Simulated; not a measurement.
**What other settings do to the phonons of BaPbO3 (model cell, started as cubic perovskite with Pb in the octahedra)**

Wanted: the effect of changed and faulty phonon settings on BaPbO3 (model cell, started as cubic perovskite with Pb in the octahedra).

Main program and level: unnamed code; DFT PBEsol, scalar-relativistic, plane waves, PAW; PAW set soft_1.

The structure was built from a prototype and need not be the compound's stable phase.

### Step 1. The structure

It takes space group Pm-3m (No. 221, cubic). The conventional cell has a = 4.281 Å, b = 4.281 Å, c = 4.281 Å, α = 90.00°, β = 90.00°, γ = 90.00°. Nearest to Ba lie 12 O at 3.03 Å. Nearest to Pb lie 6 O at 2.14 Å. Nearest to O lie 2 Pb at 2.14 Å and 4 Ba at 3.03 Å. Farther neighbours and most contacts between anions are not listed.

As a file:

```cif
data_structure
_symmetry_space_group_name_H-M 'P 1'
_symmetry_Int_Tables_number 1
_cell_length_a 4.2811
_cell_length_b 4.2811
_cell_length_c 4.2811
_cell_angle_alpha 90.000
_cell_angle_beta 90.000
_cell_angle_gamma 90.000
_cell_volume 78.46
loop_
_atom_site_label
_atom_site_type_symbol
_atom_site_fract_x
_atom_site_fract_y
_atom_site_fract_z
_atom_site_occupancy
Ba1 Ba 0.00000 0.00000 0.00000 1
Pb2 Pb 0.50000 0.50000 0.50000 1
O3 O 0.50000 0.50000 0.00000 1
O4 O 0.50000 0.00000 0.50000 1
O5 O 0.00000 0.50000 0.50000 1
```

### Step 2. Zone-centre response

The cell comes from relaxations at this level that are not shown. The zone centre comes first: it holds the modes that light can see, as far as symmetry allows. No field response is asked, since the mesh shows no gap.

input.yaml

```yaml
crystal:
  lattice:
    - [4.2810551391, 0.0, 0.0]
    - [0.0, 4.2810551391, 0.0]
    - [0.0, 0.0, 4.2810551391]
  atoms:
    - { symbol: Ba, position: [0.0, 0.0, 0.0] }
    - { symbol: Pb, position: [0.5, 0.5, 0.5] }
    - { symbol: O, position: [0.5, 0.5, 0.0] }
    - { symbol: O, position: [0.5, 0.0, 0.5] }
    - { symbol: O, position: [0.0, 0.5, 0.5] }
kpoints:
  mp_grid: { grid: [8, 8, 8] }
hamiltonian:
  xc: pbesol
  pseudopotentials: { kind: paw, paw: { folder: soft_1 }, xc_functional: pbe }
scf:
  occupations: { method: methfessel_paxton, width: 0.2 }
output:
  eigenvalues: true
phonons:
  method: dfpt
```

The run is started by

```sh
dft run input.yaml --threads 4 --pin off --max-ram 16384MiB --backend cpu --events-out ev --progress --plain --runs-dir out
```

Numbers of over 12 decimals in the logs are rounded to 6 here.

The log of the run:

```text
zone centre: on kpoints.mp_grid the ground state, and the responses unless they are solved on pairs of k-points, stand on 125 of the mesh's 512 k-points, reduced under 8 symmetry operations, with k and −k counted as one. Each operation leaves every solved displacement unchanged or reverses it
Engine: dft, aarch64-unknown-linux-gnu
Pseudopotentials: kind: paw
Pseudopotential: Ba, paw, valence charge 10, recommended cutoff 420 eV (normal), soft_1/Ba.paw
Pseudopotential: Pb, paw, valence charge 14, recommended cutoff 420 eV (normal), soft_1/Pb.paw
Pseudopotential: O, paw, valence charge 6, recommended cutoff 420 eV (normal), soft_1/O.paw
Functional definition: PBEsol
  exchange = pbesol_x
  correlation = pbesol_c
Crystal: 5 atoms, lattice volume = 78.461 Å³
Basis set: ecut = 420 eV, 1551 PW (Γ), exchange–correlation on 60×60×60 points (8 copies of the dense FFT grid, shifted against one another)
Bands: 26, of which v1, the nominal top of the filled ones, is band 21 counted from 1 (20 counted from 0)
Symmetry: 48 space group operations
k-points: 125 of 512 (irreducible under 8 space group operations)
Non-local potential: Ba, projectors of the file, l = 0: 3, l = 1: 2, l = 2: 2, l = 3: 2
Non-local potential: Pb, projectors of the file, l = 0: 2, l = 1: 2, l = 2: 2, l = 3: 1
Non-local potential: O, projectors of the file, l = 0: 2, l = 1: 2, l = 2: 1
PAW form: soft (Blöchl's): semilocal exchange-correlation on the pseudo side does not see the compensation charge
PAW frozen core: Ba, regenerated for the run's functional, and the local potential with it (the file was generated under x = pbe(κ = 0.804, μ = 0.219515), c = pbe(β = 0.066725))
PAW frozen core: Pb, regenerated for the run's functional, and the local potential with it (the file was generated under x = pbe(κ = 0.804, μ = 0.219515), c = pbe(β = 0.066725))
PAW frozen core: O, regenerated for the run's functional, and the local potential with it (the file was generated under x = pbe(κ = 0.804, μ = 0.219515), c = pbe(β = 0.066725))
PAW one-centre angular grid: Ba, 194 points (default); XC on 64 Gauss nodes
PAW one-centre angular grid: Pb, 590 points (default); XC on 64 Gauss nodes
PAW one-centre angular grid: O, 110 points (default); XC on 64 Gauss nodes
Initial density: superposition of atomic densities (chi_scale 0.1, normalization cell, long waves kept (reshape's long-wave potential 0.00 eV rms))
Initial wavefunctions: pseudopotential atomic-orbital guess
Functional: x = pbesol(κ = 0.804, μ = 0.123457), c = pbesol(β = 0.046)
SCF iter   1: F=—  HF=-19304.939869 eV  |F-HF|=—  |Δ(HF+E_count)|=         —  Δρ=5.67e-2  dr2=3.60e0  ethr=3.10e-3  ⟨swp⟩=10.9  Hψ=21596  notcnv=0
preconditioner: auto → Resta (q_TF=auto, 2.458 Å⁻¹)  ε∞=4.8  [insulator: Δε(μ)=0.307 eV  Ē_g=13.648 eV  σ=0.200 eV  W_gap=0.63  n_scr=18 (ndim 8)  ℏωp=26.5 eV  f_vac=0.000  D(μ)=0.30/eV (n_scr^D=0)  ε∞_Penn≈4.8]
SCF iter   2: F=—  HF=-19304.046746 eV  |F-HF|=—  |Δ(HF+E_count)|=   8.93e-1  S|Δr|=    0.00e0  Δρ=3.21e-2  dr2=1.32e0  ethr=3.10e-3  ⟨swp⟩=4.0  Hψ=6908  notcnv=0  defer=117
SCF iter   3: F=—  HF=-19303.526468 eV  |F-HF|=—  |Δ(HF+E_count)|=   5.20e-1  S|Δr|=    0.00e0  Δρ=8.21e-3  dr2=8.01e-2  ethr=3.10e-3  ⟨swp⟩=4.4  Hψ=6267  notcnv=0  defer=117
SCF iter   4: F=—  HF=-19303.498199 eV  |F-HF|=—  |Δ(HF+E_count)|=   2.83e-2  S|Δr|=    0.00e0  Δρ=1.90e-3  dr2=2.69e-3  ethr=1.91e-4  ⟨swp⟩=3.5  Hψ=7384  notcnv=0  defer=118
SCF iter   5: F=—  HF=-19303.498132 eV  |F-HF|=—  |Δ(HF+E_count)|=   6.77e-5  S|Δr|=    0.00e0  Δρ=3.68e-4  dr2=1.30e-4  ethr=6.40e-6  ⟨swp⟩=2.6  Hψ=5609  notcnv=0  defer=117
SCF iter   6: F=—  HF=-19303.498119 eV  |F-HF|=—  |Δ(HF+E_count)|=   1.23e-5  S|Δr|=    0.00e0  Δρ=7.95e-5  dr2=3.76e-6  ethr=3.10e-7  ⟨swp⟩=2.3  Hψ=5508  notcnv=0  defer=117
SCF iter   7: F=—  HF=-19303.498121 eV  |F-HF|=—  |Δ(HF+E_count)|=   1.50e-6  S|Δr|=    0.00e0  Δρ=2.17e-5  dr2=3.48e-7  ethr=8.96e-9  ⟨swp⟩=2.2  Hψ=5565  notcnv=0  defer=118
SCF iter   8: F=—  HF=-19303.498121 eV  |F-HF|=—  |Δ(HF+E_count)|=   3.53e-7  S|Δr|=    0.00e0  Δρ=4.84e-6  dr2=2.15e-8  ethr=8.29e-10  ⟨swp⟩=2.2  Hψ=5017  notcnv=0  defer=116
SCF iter   9: F=—  HF=-19303.498121 eV  |F-HF|=—  |Δ(HF+E_count)|=   2.37e-8  S|Δr|=    0.00e0  Δρ=1.46e-6  dr2=1.80e-9  ethr=5.12e-11  ⟨swp⟩=2.3  Hψ=5804  notcnv=0  defer=116
SCF iter  10: F=—  HF=-19303.498121 eV  |F-HF|=—  |Δ(HF+E_count)|=  3.27e-11  S|Δr|=    0.00e0  Δρ=4.81e-7  dr2=1.15e-10  ethr=4.28e-12  ⟨swp⟩=2.2  Hψ=5750  notcnv=0  defer=116
SCF iter  11: F=-19303.498121 eV  HF=-19303.498121 eV  |F-HF|=0.00e0  |Δ(HF+E_count)|=  1.09e-11  S|Δr|=    0.00e0  Δρ=8.33e-8  dr2=3.34e-12  ethr=1.00e-12  ⟨swp⟩=19.5  Hψ=26008  notcnv=0
SCF 1 converged in 11 iterations: F = -19303.498121 eV  dr2 = 3.34e-12
  greatest PAW one-centre occupation: 0.986 electrons in one spin orbital (limit 2), on the Pb atom at site 1 (counted from 0), in its partial waves of l = 2
DFPT response loops at Γ: preconditioner auto → Kerker (q_TF=auto, 2.458 Å⁻¹) (partly filled bands, converged f_vac=0.000); β = 1.00, the filter's whole step (`scf.mixing.beta` (0.50) is not read by the response loops under this deck's `scf.mixing.preconditioner`; to damp them name `kerker` or `kerker_dos`, under which they read `scf.mixing.beta`, and type it under 1.00, their step now; both keys bind the ground state too); Broyden in place of MSR1
SCF converged after 11 iterations
Stability not checked: this state was not tested for a lower state beside it, because cold or Methfessel-Paxton smearing, or corrected tetrahedra, fill the levels in a way that the test cannot read (fill_not_monotonic; see scf.lower_state_search)
Free energy (F): -19303.498121 eV
Harris-Foulkes:  -19303.498121 eV  (|F-HF|=0.00e0)
Internal energy: -19303.509131 eV  (E = F + TS)
E sigma→0 (E₀):  -19303.500874 eV
Entropy (-TS):   0.011009 eV (2.202 meV/atom)
Fermi energy:    9.134061 eV
--- Per-component energies (eV) ---
  E_band       = -15.323758
  E_kinetic    = 958.980774
  E_local      = -2322.965448  (includes V_loc(G=0)·N_el)
  E_nonlocal   = 567.517977
  E_hartree    = 888.825937
  E_xc         = -608.539649
  E_vxc        = -533.905308  (∫ρ·V_xc dr)
  E_paw        = -15836.631386  (= ΣΔE_a)
  E_vpaw       = -462.605780  (= ΣTr[D̂ρ^β])
  E_aug_tail   = 0.002234  (compensation charges beyond the density's cutoff)
  E_ewald      = -2951.019041
  E_core_change = 0.319471  (= ΣΔE_core)
  E_smearing   = 0.011009  (= −TS)
  E_closure    = 0.000000  (closes the sum)
  Σ components = -19303.498121   (vs F -19303.498121, Δ=0.00e0)
--- Band table (eV; the first three rows and the last of 125) ---
  k-point 0: bands = [... 17 lower, 8.1491, 8.1491, 8.5168, 8.5168, 8.5168, 13.8035, 13.8035, 15.5004, ... 1 higher]
  k-point 1: bands = [... 17 lower, 8.1202, 8.1202, 8.4848, 8.4848, 8.9871, 14.0243, 14.0326, 15.7892, ... 1 higher]
  k-point 2: bands = [... 17 lower, 8.0626, 8.0626, 8.4094, 8.4094, 10.3012, 14.5672, 14.6167, 16.2366, ... 1 higher]
  k-point 124: bands = [... 17 lower, 9.0651, 9.0651, 9.1352, 9.1352, 13.9135, 13.9135, 13.9135, 15.8999, ... 1 higher]
--- Phonons (Γ-DFPT): 4 representative perturbations + reference, on 125 of 512 k-points (Σ response iterations 13) ---
  k mesh reduced under 8 symmetry operations, with k and −k counted as one. Each operation leaves every solved displacement unchanged or reverses it
  ASR residual: 4.419e-5 → 0.000e0 eV/Å²; symmetrization residual: 1.465e-6 eV/Å²
  ASR residual per site (eV/Å²): 5.77e-6 1.04e-5 4.42e-5 4.42e-5 4.42e-5
  Γ frequencies (cm⁻¹): 0.00 0.00 0.00 44.04 44.04 44.04 83.25 83.25 83.25 130.94 130.94 130.94 564.34 564.34 564.34
  non-analytic LO–TO correction: not included (Born effective charges unavailable; polar crystals: no LO–TO splitting at Γ)
```

Wall time 34 s (4 threads of Arm Neoverse V1, shared host); peak memory 1.2 GiB.

The column dr2 measures how far the density is from self-consistency, as an energy; F and HF (Harris–Foulkes) agree once it is small.

This step gave:

```
volume per atom                                         : 15.69 Å³
gap on the k-mesh                                       : 0 eV
sum-rule residual before enforcement                    : 4.42e-5 eV/Å²
point group                                             : m-3m
highest optical mode at the zone centre (no LO-TO term) : 564.3 cm⁻¹
lowest optical zone-centre mode                         : 44.04 cm⁻¹
```

Patterns of degenerate modes are one choice out of their space. The modes at Γ (shares of kinetic energy by element, %):

```csv
mode,frequency (cm⁻¹),symmetry,Ba %,Pb %,O %
1,0.0,acoustic,35,53,12
2,0.0,acoustic,35,53,12
3,0.0,acoustic,35,53,12
4,44.0,T1u,46,6,48
5,44.0,T1u,46,6,48
6,44.0,T1u,46,6,48
7,83.2,T2u,0,0,100
8,83.2,T2u,0,0,100
9,83.2,T2u,0,0,100
10,130.9,T1u,19,37,44
11,130.9,T1u,19,37,44
12,130.9,T1u,19,37,44
13,564.3,T1u,0,4,96
14,564.3,T1u,0,4,96
15,564.3,T1u,0,4,96
```

Displacements in mode 4 (44.0 cm⁻¹), the largest set to 1:
```
Ba1  0.00  0.48  0.22
Pb2  0.00 -0.14 -0.06
O3   0.00 -1.00 -0.13
O4   0.00 -0.29 -0.45
O5   0.00 -1.00 -0.45
```

Displacements in mode 9 (83.2 cm⁻¹), the largest set to 1:
```
Ba1  0.00  0.00  0.00
Pb2  0.00  0.00  0.00
O3   0.03  0.10  0.00
O4  -0.03  0.00  1.00
O5   0.00 -0.10 -1.00
```

Before it was imposed, the acoustic sum rule was missed by 4.4e-5 eV/Å². Small misses are needed for a sound result but don't prove that mesh and cutoff are converged. The lowest optical mode is real, 44.0 cm⁻¹.

### Step 3. Phonons on a q mesh

Stability and thermal properties need the whole zone. Linear response on a 4×4×4 q mesh gives force constants as far as a supercell of that size would.

Changes to input.yaml since step 2:

```diff
@@ -22 +22,8 @@
   method: dfpt
+  qmesh: [4, 4, 4]
+  temperatures: { t_max: 1000, t_step: 50 }
+  qpath:
+    path:
+      - [[0.0, 0.0, 0.0], [0.0, 0.5, 0.0], [0.5, 0.5, 0.0], [0.0, 0.0, 0.0], [0.5, 0.5, 0.5], [0.0, 0.5, 0.0]]
+      - [[0.5, 0.5, 0.5], [0.5, 0.5, 0.0]]
+    npoints: 10
```

The log of the run:

```text
[...]
Crystal: 5 atoms, lattice volume = 78.461 Å³
Basis set: ecut = 420 eV, 1551 PW (Γ), exchange–correlation on 60×60×60 points (8 copies of the dense FFT grid, shifted against one another)
Bands: 26, of which v1, the nominal top of the filled ones, is band 21 counted from 1 (20 counted from 0)
Symmetry: 48 space group operations
k-points: 35 of 512
[...]
SCF iter   1: F=—  HF=-19304.939632 eV  |F-HF|=—  |Δ(HF+E_count)|=         —  Δρ=5.67e-2  dr2=3.60e0  ethr=3.10e-3  ⟨swp⟩=10.7  Hψ=5992  notcnv=0
[...]
SCF iter  11: F=-19303.498121 eV  HF=-19303.498121 eV  |F-HF|=3.64e-12  |Δ(HF+E_count)|=  1.09e-11  S|Δr|=    0.00e0  Δρ=6.86e-8  dr2=2.37e-12  ethr=1.00e-12  ⟨swp⟩=18.3  Hψ=7062  notcnv=0
SCF 1 converged in 11 iterations: F = -19303.498121 eV  dr2 = 2.37e-12
[...]
iter 1 solved again at ethr=6.15e-7 eV; its pass at ethr=3.10e-3 eV (dr2=2.58e-4 eV) is discarded
SCF iter   1: F=—  HF=-19303.498118 eV  |F-HF|=—  |Δ(HF+E_count)|=         —  Δρ=2.30e-6  dr2=1.75e-9  ethr=6.15e-7  ⟨swp⟩=3.5  Hψ=7894  notcnv=0
eigensolver tolerance schedule: the retry pair's looser diagonalisation over-reported the residual by 147337.85 of it (diagonalisation noise at an unbounded share of the residual, at the tolerance the schedule requests for it); recorded, not acted on — ethr = c·dr2/N_el stays at c = 1.0e-1
[...]
SCF iter   2: F=—  HF=-19303.498121 eV  |F-HF|=—  |Δ(HF+E_count)|=   3.29e-6  S|Δr|=    0.00e0  Δρ=1.13e-6  dr2=2.82e-10  ethr=4.17e-12  ⟨swp⟩=5.1  Hψ=2943  notcnv=0
[...]
SCF iter   7: F=-19303.498121 eV  HF=-19303.498121 eV  |F-HF|=7.28e-12  |Δ(HF+E_count)|=  7.28e-12  S|Δr|=    0.00e0  Δρ=5.83e-8  dr2=1.13e-12  ethr=1.00e-12  ⟨swp⟩=6.3  Hψ=3172  notcnv=0
SCF 2 converged in 7 iterations: F = -19303.498121 eV  dr2 = 1.13e-12
phonons: the bands overlap, so this run is a metal and interpolates without the dipole-dipole term. If the crystal is really an insulator or semiconductor, its LO-TO splitting is missing
NSCF: frozen V_eff on 35 k-points
[...]
DFPT response loops at q = (0, 0, 0) (fractional): preconditioner auto → Kerker (q_TF=auto, 2.458 Å⁻¹) (partly filled bands, converged f_vac=0.000); β = 1.00, the filter's whole step (`scf.mixing.beta` (0.50) is not read by the response loops under this deck's `scf.mixing.preconditioner`; to damp them name `kerker` or `kerker_dos`, under which they read `scf.mixing.beta`, and type it under 1.00, their step now; both keys bind the ground state too); Broyden in place of MSR1
[...]
SCF converged after 11 iterations
[...]
Free energy (F): -19303.498121 eV
[...]
Internal energy: -19303.509131 eV  (E = F + TS)
E sigma→0 (E₀):  -19303.500874 eV
Entropy (-TS):   0.011009 eV (2.202 meV/atom)
Fermi energy:    9.134061 eV
[...]
--- Band table (eV; the first three rows and the last of 35) ---
  k-point 0: bands = [... 17 lower, 8.1491, 8.1491, 8.5168, 8.5168, 8.5168, 13.8035, 13.8035, 15.5004, ... 1 higher]
  k-point 1: bands = [... 17 lower, 8.1202, 8.1202, 8.4848, 8.4848, 8.9871, 14.0243, 14.0326, 15.7892, ... 1 higher]
  k-point 2: bands = [... 17 lower, 8.0626, 8.0626, 8.4094, 8.4094, 10.3012, 14.5672, 14.6167, 16.2366, ... 1 higher]
  k-point 34: bands = [... 17 lower, 9.0651, 9.0651, 9.1352, 9.1352, 13.9135, 13.9135, 13.9135, 15.8999, ... 1 higher]
--- Phonons (Γ-DFPT): 4 representative perturbations + reference (Σ response iterations 13) ---
  ASR residual: 4.663e-5 → 0.000e0 eV/Å²; symmetrization residual: 1.010e-6 eV/Å²
  ASR residual per site (eV/Å²): 1.21e-6 1.35e-6 4.66e-5 4.66e-5 4.66e-5
[...]
--- Phonons (arbitrary-q DFPT): 10 irreducible q on the 4×4×4 mesh ---
  q = [0.0000, 0.0000, 0.0000] (star 1, of the zone-centre solve; hermiticity 1.15e-7, symmetrization 1.92e-12): -0.00 0.00 0.00 44.04 44.04 44.04 83.25 83.25 83.25 130.94 130.94 130.94 564.34 564.34 564.34
  q = [0.0000, 0.0000, 0.2500] (star 6, 9 solved perturbations in 1560 linear systems a pass and spin channel, the states on 200 of 512 k-point pairs; hermiticity 2.70e-7, symmetrization 1.36e-12): 40.24 40.24 59.88 59.88 78.71 102.07 102.07 110.73 125.25 130.52 130.52 222.61 568.16 568.16 579.01
[...]
q = [0.0000, 0.2500, -0.5000] (star 12, 15 solved perturbations on 200 of 512 k-point pairs; hermiticity 2.03e-7, symmetrization 1.37e-14): -108.48 51.83 57.89 64.51 87.47 111.47 131.45 135.44 146.01 174.53 196.12 285.99 468.10 575.99 635.82
[...]
sum rule: each row above includes the acoustic sum rule's correction from the zone centre's row sums; it moved no ω² by more than (0.89 cm⁻¹)²
  mesh force constants: q→R imaginary residual 1.21e-18; ASR residual 4.663e-5 → 0.000e0 eV/Å²; symmetrization residual 1.066e-14 eV/Å²
  interpolated dispersion: 62 rows × 15 modes
  density of states and harmonic sums: on the 16×16×16 q-mesh, interpolated from the force constants of a 4×4×4 supercell (no non-analytic term)
  largest difference from the sums on the solved wave vectors: F 7.51e-2 eV, S 9.08e-5 and C_V 2.16e-5 eV/K
  zero-point energy: 0.185082 eV/cell   skipped modes (ω ≤ 0): 251, of them read as no rigid motion or as one in doubt: 248 (1.552e0 modes/cell left out, lowest -163.44 cm⁻¹)   left out of the sums: 1.03e-1 of the cell's modes: C_V's classical limit lies that fraction below 3 k_B per atom; for a crystal, a wire or a layer, F and S can be off by more, and a phonons.interpolated_qmesh denser along its periods is the remedy for the sampling
```

The job ended after 13 min (4 threads; peak memory 2.7 GiB).

Numbers from this step:

* sum-rule residual before enforcement: 4.66e-5 eV/Å²
* lowest frequency on the path: -163.4 cm⁻¹
* highest frequency on the path or at a solved wavevector: 659.7 cm⁻¹
* lowest mode on the q mesh (acoustic modes at Γ apart): -163.4 cm⁻¹

Frequencies (cm⁻¹) solved at each irreducible wavevector; negative means imaginary. Frequencies by wavevector, by row:

```csv
q in reciprocal lattice units,star,mode 1,mode 2,mode 3,mode 4,mode 13,mode 14,mode 15
0 0 0,1,0,0,0,44,564.3,564.3,564.3
0 0 0.25,6,40.2,40.2,59.9,59.9,568.2,568.2,579
0 0 -0.5,3,52.5,52.5,72.5,72.5,572,572,591.3
0 0.25 0.25,12,-80,35.9,51.6,76.1,501.4,572.1,626.7
0 0.25 -0.5,12,-108.5,51.8,57.9,64.5,468.1,576,635.8
0 -0.5 -0.5,3,-150.2,27.5,27.5,60.7,310.4,579.8,642.3
0.25 0.25 0.25,8,-99.3,-62.3,-62.3,56.7,503.8,503.8,646.5
0.25 0.25 -0.5,12,-125,-93.5,-68.7,61.3,451.5,507,652.7
0.25 -0.5 -0.5,6,-157.7,-113.9,-113.9,63.8,316.1,493.3,656.5
-0.5 -0.5 -0.5,1,-163.4,-163.4,-163.4,65.6,319.8,319.8,658.3
```

Symmetry leaves 10 wavevectors to solve. The lowest mode among them, the acoustic zeros apart, lies at q = (-0.5, -0.5, -0.5) and is imaginary, 163.4i cm⁻¹, so the energy falls along it.

(Part 1 of 2 ends here.)

[Logs are printed without paths, hosts, clocks, repeated set-up lines and the standing remarks that a program may print on its own settings, such as how far it seeks lower states.]

[Hosts, paths, dates, database ids (printed as entryN), source tags and the programs' standing remarks are cut or masked in the printed files.]
